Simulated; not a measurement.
# Simulated STM of Co(0001)-(2x2)-H, hcp site, part 3 of 4

Wanted: filled- and empty-state images of Co(0001)-(2x2)-H, hcp site.

Plane-wave DFT, PBE, built-in PAW (the session's first sound run).

So far, work function, upper face (eV): step 2 (relaxing the slab) 4.92.

### 3. Images and spectra (continued)

Level of this step: plane-wave DFT, PBE, built-in PAW; Tersoff-Hamann images.

Spin density in the ca plane at fractional y = 0.333, with atoms of Co and H within 0.2 Å of it.

Ten even steps from '0' (0.0 e/Å³) to '9' (5.8 e/Å³), each cell a mean:
```
00001000000000010000000000000000000000000000
00038200000000273000000000000000000000000000
00036200000000163000000000000000000000000000
00000000000000000000000000000000000000000000
00000000000000000000000000000000000000000000
00000000000000000000000000000000000000000000
00000000000000000000000000000000000000000000
00013100000000131000000000000000000000000000
00049300000000294000000000000000000000000000
00012100000000121000000000000000000000000000
00000000000000000000000000000000000000000000
00000000000000000000000000000000000000000000
00000000000000000000000000000000000000000000
```
Columns run along c (16.0 Å, from fractional 0.29 to 0.97 of the cell), rows up along a (5.0 Å). Atoms in or near the plane, at fractional coordinates: Co at (0.36, 0.33), Co at (0.36, 0.83), Co at (0.53, 0.33), Co at (0.53, 0.83), H at (0.65, 0.33).

Band density in the ca plane at fractional y = 0.333, with atoms of Co and H within 0.2 Å of it.

Values in units of 1e-2 Å⁻³, 7 rows by 16 columns, each cell a mean:
```
0.4 4.4 0.4 0.2 0.2 3.8 0.6 0.3 0.2 0.0 0.0 0.0 0.0 0.0 0.0 0.0
0.4 5.0 0.4 0.1 0.2 4.4 0.7 0.3 0.2 0.0 0.0 0.0 0.0 0.0 0.0 0.0
0.2 0.3 0.2 0.5 0.2 0.2 0.2 0.6 0.2 0.1 0.0 0.0 0.0 0.0 0.0 0.0
0.2 0.9 0.2 0.3 0.2 0.8 0.3 0.4 0.3 0.1 0.0 0.0 0.0 0.0 0.0 0.0
0.3 7.6 0.4 0.1 0.2 8.0 1.1 0.2 0.7 0.2 0.0 0.0 0.0 0.0 0.0 0.0
0.2 1.3 0.2 0.3 0.2 1.1 0.3 0.3 0.3 0.1 0.0 0.0 0.0 0.0 0.0 0.0
0.2 0.3 0.2 0.5 0.2 0.2 0.2 0.7 0.2 0.1 0.0 0.0 0.0 0.0 0.0 0.0
```
Columns run along c (16.0 Å, from fractional 0.29 to 0.97 of the cell), rows up along a (5.0 Å). Atoms in or near the plane, at fractional coordinates: Co at (0.36, 0.33), Co at (0.36, 0.83), Co at (0.53, 0.33), Co at (0.53, 0.83), H at (0.65, 0.33).

Band density in the ca plane at fractional y = 0.333, with atoms of Co and H within 0.2 Å of it.

Ten steps, logarithmic in the rise over the least value, from '0' (0.0 Å⁻³) to '9' (1.4 Å⁻³), each cell a mean:
```
11345421111101353111111100000000000000000000
12479731000012586310111100000000000000000000
12479631000012586211111100000000000000000000
11244421111101243111111100000000000000000000
01121111223210111111222100000000000000000000
01111111233210111012222100000000000000000000
01233311122101232111111100000000000000000000
11367621011002475211111110000000000000000000
12389720000013697310001210000000000000000000
11357521111001465211111110000000000000000000
01222211122101232111221100000000000000000000
01111111233210111012222100000000000000000000
11122111223210121111222100000000000000000000
```
Columns run along c (16.0 Å, from fractional 0.29 to 0.97 of the cell), rows up along a (5.0 Å). Atoms in or near the plane, at fractional coordinates: Co at (0.36, 0.33), Co at (0.36, 0.83), Co at (0.53, 0.33), Co at (0.53, 0.83), H at (0.65, 0.33).

By hand: a state at energy E under a flat barrier decays with κ = 0.512 √(barrier in eV) Å⁻¹. For the window at +0.1 V the mean barrier is 4.91 − (+0.05) = 4.86 eV, so κ = 1.13 Å⁻¹ for states at the zone centre; the fit gives 1.18 Å⁻¹. It is larger, as for states with momentum along the surface, which decay faster.

Over the biases and setpoints the corrugation runs from 0.041 to 0.19 Å.

### 4. Varying the input

A run with a changed input: it repeats the earlier run that gave the images with kpoints.mp_grid.grid from [18, 18, 1] to [4, 4, 1]; its output block differs too.

input.yaml

```yaml
crystal:
  lattice:
    - [5.02, 0.0, 0.0]
    - [2.51, 4.347447527, 0.0]
    - [0.0, 0.0, 23.7876109241]
  atoms:
    - { symbol: Co, position: [0.3333333333, 0.3333333333, 0.3573288645], spin: 1.7 }
    - { symbol: Co, position: [0.3333333333, 0.8333333333, 0.3573288645], spin: 1.7 }
    - { symbol: Co, position: [0.8333333333, 0.3333333333, 0.3573288645], spin: 1.7 }
    - { symbol: Co, position: [0.8333333333, 0.8333333333, 0.3573288645], spin: 1.7 }
    - { symbol: Co, position: [0.0, 0.0, 0.4429032421], spin: 1.7 }
    - { symbol: Co, position: [0.0, 0.5, 0.4429032421], spin: 1.7 }
    - { symbol: Co, position: [0.5, 0.0, 0.4429032421], spin: 1.7 }
    - { symbol: Co, position: [0.5, 0.5, 0.4429032421], spin: 1.7 }
    - { symbol: Co, position: [0.3333333333, 0.3333333333, 0.5286493216], spin: 1.7 }
    - { symbol: Co, position: [0.3337369433, 0.8331315284, 0.5288781121], spin: 1.7 }
    - { symbol: Co, position: [0.8331315284, 0.3337369433, 0.5288781121], spin: 1.7 }
    - { symbol: Co, position: [0.8331315284, 0.8331315284, 0.5288781121], spin: 1.7 }
    - { symbol: Co, position: [0.0, 0.0, 0.6102160194], spin: 1.7 }
    - { symbol: Co, position: [-0.0029887519, 0.5014943759, 0.6113269656], spin: 1.7 }
    - { symbol: Co, position: [0.5014943759, -0.0029887519, 0.6113269656], spin: 1.7 }
    - { symbol: Co, position: [0.5014943759, 0.5014943759, 0.6113269656], spin: 1.7 }
    - { symbol: H, position: [0.3333333333, 0.3333333333, 0.6512181472] }
magnetization:
  spin_polarized: true
kpoints:
  mp_grid: { grid: [4, 4, 1] }
hamiltonian:
  xc: pbe
scf:
  occupations: { method: fermi_dirac, width: 0.05 }
  convergence: { dr2_threshold: 1.0e-09 }
  n_extra_bands: 33
efield:
  axis: 3
  dipole_correction: true
  ramp_position: 0.97
  ramp_width: 0.06
output:
  band_densities: [{ e_range: [-0.5, 0] }, { e_range: [0, 0.5] }]
  write_potential: true
  write_density: true
  volumetric_format: npy
basis:
  ecutwfc: "600 eV"
```

Started as:

```console
> dft run input.yaml --threads 4 --pin off --max-ram 12288MiB --backend cpu --events-out ev --progress --plain --runs-dir out
```

Numbers of over 12 decimals in the logs are rounded to 6 here.

The program printed:

```text
[...]
Crystal: 17 atoms, lattice volume = 519.145 Å³
Basis set: ecut = 600 eV, 17297 PW (Γ)
Bands: 170, of which v1, the nominal top of the filled ones, is band 137 counted from 1 (136 counted from 0)
Symmetry: 6 space group operations
k-points: 4 of 16 (time reversal used)
[...]
Starting moments: Σ|m| = 27.2 μB on 16 of 17 sites
[...]
SCF iter   1: F=—  HF=-82021.440084 eV  |F-HF|=—  |Δ(HF+E_count)|=         —  Δρ=5.60e-2 (↑1.57e-2 ↓5.60e-2)  dr2=2.07e1  dr2_m=4.64e0  M=28.311 μB ∫|m|=29.253 μB  β_m=1.00  ethr=3.10e-3  p=-0.000 e·Å  D=-1.17e-7 V/Å  ΔV_dip=0.00 eV  dr2_dipole=1.17e-1  V_vac-E_F(+/−)=7.35/7.35 eV  ⟨swp⟩=8.2  Hψ=6533  notcnv=0  defer=25
[...]
SCF iter  19: F=-82029.166066 eV  HF=-82029.166066 eV  |F-HF|=9.17e-10  |Δ(HF+E_count)|=  4.37e-11  Δρ=9.86e-8 (↑7.55e-8 ↓9.86e-8)  dr2=1.42e-10  dr2_m=5.17e-12  M=27.503 μB ∫|m|=30.302 μB  ethr=1.00e-12  p=0.012 e·Å  D=4.33e-3 V/Å  ΔV_dip=-0.10 eV  dr2_dipole=2.38e-13  V_vac-E_F(+/−)=4.93/5.03 eV  ⟨swp⟩=11.6  Hψ=4919  notcnv=0
SCF 1 converged in 19 iterations: F = -82029.166066 eV  dr2 = 1.42e-10
[...]
SCF converged after 19 iterations
Magnetization: 27.5034 μB (150.2517 up, 122.7483 down)
Absolute magnetization: 30.3110 μB (∫|ρ↑−ρ↓|, with the PAW one-centre terms)
[...]
Per-site moments (μB) at R_I (Å): [(1.875686, 1.030734), (1.868793, 1.030734), (1.868793, 1.030734), (1.868793, 1.030734), (1.763232, 1.030734), (1.766174, 1.030734), (1.766174, 1.030734), (1.766174, 1.030734), (1.788511, 1.010901), (1.749190, 0.997594), (1.749190, 0.997594), (1.749190, 0.997594), (1.878436, 0.997594), (1.582639, 0.719017), (1.582639, 0.719017), (1.582639, 0.719017), (-0.013168, 0.719017)]
Free energy (F): -82029.166066 eV
[...]
Internal energy: -82029.050042 eV  (E = F + TS)
E sigma→0 (E₀):  -82029.108054 eV
Entropy (-TS):   -0.116024 eV (-6.825 meV/atom)
Fermi energy:    3.077349 eV
Dipole field:    D = 0.004326 V/Å  (p = 0.012410 e·Å, saw-weighted, corrected)
Work function:   Φ+ = 4.9313 eV   Φ− = 5.0342 eV
[...]
--- Band table (eV; the first three rows and the last of 8) ---
  k-point 0 ↑: bands = [... 133 lower, 2.1065, 2.1065, 2.1343, 2.2783, 2.2783, 2.2857, 2.3558, 2.3568, ... 29 higher]
  k-point 1 ↑: bands = [... 133 lower, 1.9630, 1.9665, 1.9824, 2.0064, 2.0235, 2.0480, 2.1295, 2.1524, ... 29 higher]
  k-point 2 ↑: bands = [... 133 lower, 1.6250, 1.6334, 1.6436, 1.7013, 1.7266, 1.9216, 1.9374, 1.9722, ... 29 higher]
  k-point 3 ↓: bands = [... 133 lower, 3.7956, 3.8113, 3.8210, 3.8457, 3.8725, 3.9023, 4.0010, 4.0064, ... 29 higher]
--- Band densities, each state counted as filled ---
  window                                       electrons  max residual (eV)  cut levels
  e_range: [-0.5, 0]                 1.375000 + 7.750000             1.7e-6           0
  e_range: [0, 0.5]                  0.375000 + 7.937500             4.1e-6           0
```

Run time: 90 s. Hardware: 4 threads of Arm Neoverse V1, shared host; peak memory 3.4 GiB; 5.7 min of CPU time.

| quantity | this run | earlier run | difference |
| --- | --- | --- | --- |
| work function, upper face (eV) | 4.931 | 4.909 | 0.023 |
| work function, lower face (eV) | 5.034 | 4.994 | 0.040 |
| dipole along the normal (e·Å) | 0.01241 | 0.01026 | 0.0021 |
| total moment (μB) | 27.50 | 27.10 | 0.40 |
| decay constant at -0.5 V (Å⁻¹) | 1.218 | 1.210 | 0.0074 |
| corrugation at -0.5 V, setpoint from 2.5 Å (Å) | 0.03629 | 0.07097 | -0.035 |
| corrugation at -0.5 V, setpoint from 2.5 Å, polarised tip (Å) | 0.05661 | 0.06249 | -0.0059 |
| decay constant at +0.5 V (Å⁻¹) | 1.209 | 1.201 | 0.0077 |
| corrugation at +0.5 V, setpoint from 2.5 Å (Å) | 0.1462 | 0.07259 | 0.074 |

What moves beyond 0.01 in its unit (for the dipole 0.5 % and 5e-5 e·Å, for corrugations under 0.1 Å a tenth of their size): dipole along the normal (+0.00215 e·Å), total moment (+0.4 μB), corrugation at +0.5 V, setpoint from 2.5 Å (+0.0736 Å), corrugation at -0.5 V, setpoint from 2.5 Å (-0.0347 Å) and work function, lower face (+0.0405 eV), among others.

The change shows in the results, which are not taken further.

### 5. A changed input: basis.xc_grid = 4

Another changed input: it repeats the earlier run that gave the images with basis.xc_grid to 4; its output block differs too.

input.yaml, as its differences from that of step 4:

```diff
@@ -26,3 +26,3 @@
 kpoints:
-  mp_grid: { grid: [4, 4, 1] }
+  mp_grid: { grid: [18, 18, 1] }
 hamiltonian:
@@ -45 +45,2 @@
   ecutwfc: "600 eV"
+  xc_grid: 4
```

The program printed:

```text
[...]
Crystal: 17 atoms, lattice volume = 519.145 Å³
Basis set: ecut = 600 eV, 17297 PW (Γ), exchange–correlation on 180×180×768 points (64 copies of the dense FFT grid, shifted against one another)
Bands: 170, of which v1, the nominal top of the filled ones, is band 137 counted from 1 (136 counted from 0)
Symmetry: 6 space group operations
k-points: 37 of 324 (time reversal used)
[...]
Starting moments: Σ|m| = 27.2 μB on 16 of 17 sites
[...]
SCF iter   1: F=—  HF=-82021.467065 eV  |F-HF|=—  |Δ(HF+E_count)|=         —  Δρ=5.87e-2 (↑1.62e-2 ↓5.87e-2)  dr2=2.11e1  dr2_m=5.44e0  M=28.948 μB ∫|m|=29.816 μB  β_m=1.00  ethr=3.10e-3  p=-0.000 e·Å  D=-1.17e-7 V/Å  ΔV_dip=0.00 eV  dr2_dipole=1.51e-1  V_vac-E_F(+/−)=7.38/7.38 eV  ⟨swp⟩=8.4  Hψ=60580  notcnv=0  defer=325
[...]
SCF iter  19: F=-82029.031732 eV  HF=-82029.031732 eV  |F-HF|=7.42e-10  |Δ(HF+E_count)|=  2.47e-10  Δρ=1.04e-7 (↑3.75e-8 ↓1.04e-7)  dr2=9.78e-11  dr2_m=7.42e-12  M=27.104 μB ∫|m|=29.830 μB  ethr=1.00e-12  p=0.010 e·Å  D=3.58e-3 V/Å  ΔV_dip=-0.09 eV  dr2_dipole=9.41e-12  V_vac-E_F(+/−)=4.91/4.99 eV  ⟨swp⟩=11.1  Hψ=46144  notcnv=0
SCF 1 converged in 19 iterations: F = -82029.031732 eV  dr2 = 9.78e-11
[...]
SCF converged after 19 iterations
Magnetization: 27.1036 μB (150.0518 up, 122.9482 down)
Absolute magnetization: 29.8386 μB (∫|ρ↑−ρ↓|, with the PAW one-centre terms)
[...]
Per-site moments (μB) at R_I (Å): [(1.836664, 1.030734), (1.828244, 1.030734), (1.828244, 1.030734), (1.828244, 1.030734), (1.742242, 1.030734), (1.745169, 1.030734), (1.745169, 1.030734), (1.745169, 1.030734), (1.778435, 1.010901), (1.734320, 0.997594), (1.734320, 0.997594), (1.734320, 0.997594), (1.851200, 0.997594), (1.553957, 0.719017), (1.553957, 0.719017), (1.553957, 0.719017), (-0.012029, 0.719017)]
Free energy (F): -82029.031732 eV
[...]
Internal energy: -82028.899089 eV  (E = F + TS)
E sigma→0 (E₀):  -82028.965410 eV
Entropy (-TS):   -0.132643 eV (-7.803 meV/atom)
Fermi energy:    3.108891 eV
Dipole field:    D = 0.003575 V/Å  (p = 0.010257 e·Å, saw-weighted, corrected)
Work function:   Φ+ = 4.9086 eV   Φ− = 4.9936 eV
[...]
--- Band table (eV; the first three rows and the last of 74) ---
  k-point 0 ↑: bands = [... 133 lower, 2.1320, 2.1320, 2.1588, 2.2930, 2.2930, 2.3014, 2.3757, 2.3762, ... 29 higher]
  k-point 1 ↑: bands = [... 133 lower, 2.1311, 2.1538, 2.1713, 2.2761, 2.2788, 2.2858, 2.3345, 2.3350, ... 29 higher]
  k-point 2 ↑: bands = [... 133 lower, 2.1315, 2.1394, 2.1471, 2.1823, 2.2428, 2.2434, 2.2474, 2.3299, ... 29 higher]
  k-point 36 ↓: bands = [... 133 lower, 3.8252, 3.8363, 3.8394, 3.8483, 3.8503, 3.8743, 3.9116, 3.9284, ... 29 higher]
--- Band densities, each state counted as filled ---
  window                                       electrons  max residual (eV)  cut levels
  e_range: [-0.5, 0]                 1.388889 + 6.944444             2.1e-6           0
  e_range: [0, 0.5]                  1.234568 + 8.638889             4.2e-4           0
```

Run time: 16 min. Hardware: 4 threads; peak memory 8.6 GiB; 61 min of CPU time.

Numbers from this step:

- decay constant at -0.5 V: 1.209 Å⁻¹
- decay constant at +0.5 V: 1.199 Å⁻¹
- step between the vacuum levels: -0.08505 eV

Tip height over the top atom over a1 and a2. Constant current at the density 6.928e-05 e/Å^3, sample bias -0.5 V.

Values in Å, 12 rows by 16 columns, each cell a mean:
```
2.479 2.480 2.482 2.487 2.493 2.500 2.506 2.511 2.513 2.511 2.507 2.500 2.493 2.487 2.483 2.480
2.480 2.479 2.482 2.488 2.497 2.507 2.515 2.523 2.527 2.527 2.525 2.518 2.510 2.501 2.491 2.484
2.483 2.478 2.478 2.483 2.493 2.506 2.518 2.529 2.535 2.539 2.538 2.534 2.526 2.515 2.502 2.491
2.490 2.481 2.476 2.478 2.486 2.499 2.512 2.526 2.536 2.543 2.545 2.543 2.536 2.526 2.512 2.500
2.497 2.487 2.480 2.478 2.482 2.491 2.502 2.516 2.527 2.538 2.543 2.544 2.540 2.532 2.519 2.507
2.503 2.494 2.488 2.485 2.486 2.489 2.494 2.504 2.514 2.525 2.533 2.538 2.537 2.531 2.521 2.511
2.502 2.496 2.493 2.492 2.493 2.493 2.493 2.496 2.500 2.509 2.518 2.524 2.527 2.524 2.517 2.509
2.497 2.492 2.491 2.493 2.496 2.498 2.496 2.492 2.491 2.493 2.499 2.507 2.512 2.513 2.508 2.502
2.489 2.484 2.483 2.486 2.492 2.496 2.497 2.492 2.487 2.483 2.484 2.489 2.495 2.498 2.497 2.493
2.483 2.479 2.477 2.479 2.484 2.491 2.494 2.492 2.487 2.480 2.477 2.478 2.482 2.486 2.487 2.486
2.480 2.478 2.476 2.478 2.482 2.488 2.493 2.494 2.492 2.486 2.480 2.477 2.477 2.479 2.481 2.481
2.479 2.479 2.480 2.483 2.487 2.493 2.498 2.502 2.502 2.498 2.493 2.487 2.483 2.481 2.479 2.479
```
Columns: a1 from 0 to 0.978; rows upwards: a2 from 0 to 0.978.

(Part 3 of 4 ends here.)

[Logs are printed without paths, hosts, clocks, repeated set-up lines and the standing remarks that a program may print on its own settings, such as how far it seeks lower states.]

[Hosts, paths, dates, database ids (printed as entryN), source tags and the programs' standing remarks are cut or masked in the printed files.]
